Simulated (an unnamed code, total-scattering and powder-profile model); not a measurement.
# Reading a pair distribution function

The sample is crystalline AlMoCl3F2. G(r) = 4πr[ρ(r) − ρ₀] is calculated in real space: each pair gives a Gaussian of variance (Ui + Uj)(1 − δ₂/r² + Qbroad²r²) and weight bi bj/⟨b⟩², damped by exp(−(Qdamp r)²/2) and cut at Qmax. Settings: X-ray weights (bi = Z), Uiso Mo 0.0056, Cl 0.0058, Al 0.0081, F 0.0076 Å², Qmax 20 Å⁻¹, Qdamp 0.045 Å⁻¹, Qbroad 0.02 Å⁻¹, δ₂ 0 Å², r up to 15.0 Å.

```text
 1.00  -0.70   1.20  -0.84   1.40  -0.98   1.60  -0.98
 1.80  -0.80   2.00  -0.07   2.20  -0.20   2.40   0.33
 2.60   2.02   2.80  -0.55   3.00  -1.05   3.20  -0.07
 3.40  -1.27   3.60  -2.07   3.80  -0.65   4.00  -1.37
 4.20   0.84   4.40   3.96   4.60   3.17   4.80   0.92
 5.00  -2.21   5.20  -2.18   5.40  -2.42   5.60  -0.26
 5.80   5.93   6.00  -0.08   6.20   0.03   6.40  -0.19
 6.60  -0.15   6.80  -1.56   7.00  -1.82   7.20  -2.95
 7.40  -0.78   7.60   2.42   7.80   1.24   8.00  -1.17
 8.20  -1.00   8.40   1.75   8.60   1.36   8.80   4.31
 9.00  -0.31   9.20  -2.19   9.40   0.05   9.60   2.15
 9.80  -1.94  10.00  -1.04  10.20   0.14  10.40  -2.85
10.60  -0.27  10.80   1.95  11.00  -3.26  11.20  -3.76
11.40   1.06  11.60   4.67  11.80   2.16  12.00   1.20
12.20   1.92  12.40   0.49  12.60  -2.89  12.80  -2.38
13.00  -1.50  13.20  -0.07  13.40   0.86  13.60   2.85
13.80   4.17  14.00  -0.78  14.20  -2.73  14.40  -0.12
14.60  -1.64  14.80  -3.02  15.00  -0.97
```
(pairs of r in Å and G in Å⁻²)

**Question.** Assign the peaks at low r and give the coordination.

| maximum (Å) | G (Å⁻²) | heaviest pairs near it |
| --- | --- | --- |
| 2.10 | 0.3 | Mo–F 2.070 Å, 2 per Mo on average; Cl–Al 2.140 Å, 0.7 per Cl on average |
| 2.55 | 2.3 | Mo–Cl 2.556 Å, 4 per Mo on average |
| 3.24 | 0.0 | Cl–F 3.290 Å, 2.7 per Cl on average; Cl–Cl 3.221 Å, 2.7 per Cl on average |
| 3.84 | -0.6 | Mo–Cl 3.806 Å, 2 per Mo on average; Mo–Al 3.854 Å, 2 per Mo on average |

Weights bi bj/⟨b⟩² an atom pair: Mo–Mo 5.62, Mo–Cl 2.28, Mo–Al 1.74, Mo–F 1.20, Cl–Cl 0.92, Cl–Al 0.70, Cl–F 0.49, Al–Al 0.54, Al–F 0.37, F–F 0.26.

Further pairs under 3.3 Å, not among the heaviest above: Al–F 1.783 Å, 2 per Al; Cl–Al 2.407 Å, 0.7 per Cl; Cl–F 2.785 Å, 1.3 per Cl; Cl–Cl 2.797 Å, 0.7 per Cl; Cl–F 2.996 Å, 1.3 per Cl.

Below the shortest distance G follows −4πρ₀r with ρ₀ = 0.0558 Å⁻³, a slope of -0.701 Å⁻³. The cut at Qmax adds ripples of period 2π/Qmax = 0.31 Å.

The structure:

Space group Immm (no. 71), a = 4.2794 Å, b = 7.6115 Å, c = 7.7073 Å.

| site | atom | x | y | z |
| --- | --- | --- | --- | --- |
| 2a | Mo | 0 | 0 | 0 |
| 2d | Cl | 1/2 | 0 | 1/2 |
| 4h | Cl | 0 | 0.6837 | 1/2 |
| 2c | Al | 0 | 0 | 1/2 |
| 4i | F | 0 | 0 | 0.7314 |

A made-up structure: cell and coordinates come from a PBEsol relaxation of a made-up starting structure.

Run time: 43 s on 4 threads of Intel Xeon Platinum 8488C (Sapphire Rapids), shared host (unnamed code, cell relaxation, PBEsol, AlMoCl3F2, 7 atoms, k-mesh 7×7×7, cutoff 420 eV).

[Logs are printed without paths, hosts, clocks, repeated set-up lines and the standing remarks that a program may print on its own settings, such as how far it seeks lower states.]

[A formula made up here can match a known compound.]
